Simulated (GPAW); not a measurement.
## Al chain with a Si atom bridging one bond: current against bias, fitted and tested on a withheld row

System: Al chain with a Si atom bridging one bond, 14 Al and 1 Si in the cell. Cell as run: a = 9.000, b = 9.000, c = 33.800 Å, angles 90.0, 90.0, 90.0°, 15 atoms. From the study “Ballistic transport through an Al chain with a Si atom bridging one bond, from relaxation to T(E)”.

Method: GPAW LCAO, PAW setups; relaxation of the junction within the symmetry of its start, lead ends held; GPAW LCAO, PAW setups; Landauer transmission from Green's functions with principal layers (ASE), zero bias (GPAW 26.7.0). Settings shared by all rows: DZP basis, PBE, grid spacing 0.2 Å, smearing width 0.1 eV, energies (-2, 2, 0.025) eV, broadening 0.0001 eV, 1×1×3 SCF mesh, 12 k-points along the leads, period 9.6 Å, temperature 300 K. The leads kept an estimated spacing and the cell its length, so the junction may be under some tension or compression. The geometry comes from the orbital basis, which tends to overbind, and kept the symmetry of the start, so a structure of lower symmetry may lie lower. The currents use the zero-bias T(E) throughout, which holds only while the bias is small against the distance to the nearest feature.

Current through one cell, from the zero-bias transmission. not self-consistent under bias; the bias window is split evenly.

Computed values, one withheld:

```tsv
bias (V)	current (μA)
0.1	8.13
0.2	16.10
0.5	37.28
1	59.83
1.5	?
2	94.07
```

Choose a law, fit it, and give the withheld current (bias = 1.5 V).

**Law.** With a transmission fixed at zero bias and a window split evenly, the current is odd in the bias: the first term is the conductance and the next ones follow the change of the transmission across the window. In symbols, I = c1 V + c3 V³ + c5 V⁵, with current in μA.

**Fit.** Least squares on 5 rows gives c1 = 80.7828, c3 = -25.1433 and c5 = 4.1766.

```tsv
bias (V)	computed	fit	computed − fit
0.1	8.13	8.053	0.077
0.2	16.10	15.957	0.143
0.5	37.28	37.379	-0.099
1	59.83	59.816	0.014
2	94.07	94.070	0.000
```

In this fit the linear term is a conductance of 1.04 G₀ (G₀ = 77.48 μS).

**Prediction.** At bias = 1.5 V the law predicts 68.032 μA. The computed value is 81.15 μA, 13.118 above the prediction (19.3 % of it). The row lies between fitted rows, so this is an interpolation. The miss is 150 times the rms residual of the fit, 0.085.

So the prediction fails: the law follows the fitted rows but not this one.

Cost of the run (GPAW, transmission, PBE, LCAO, Al14Si, 15 atoms, k-mesh 1×1×3, basis dzp, transverse mesh 1×1): 58 s of wall time on 1 thread of Arm Neoverse V2, shared host.

[Logs are printed without paths, hosts, clocks, repeated set-up lines and the standing remarks that a program may print on its own settings, such as how far it seeks lower states.]

[Hosts, paths, dates, database ids (printed as entryN), source tags and the programs' standing remarks are cut or masked in the printed files.]
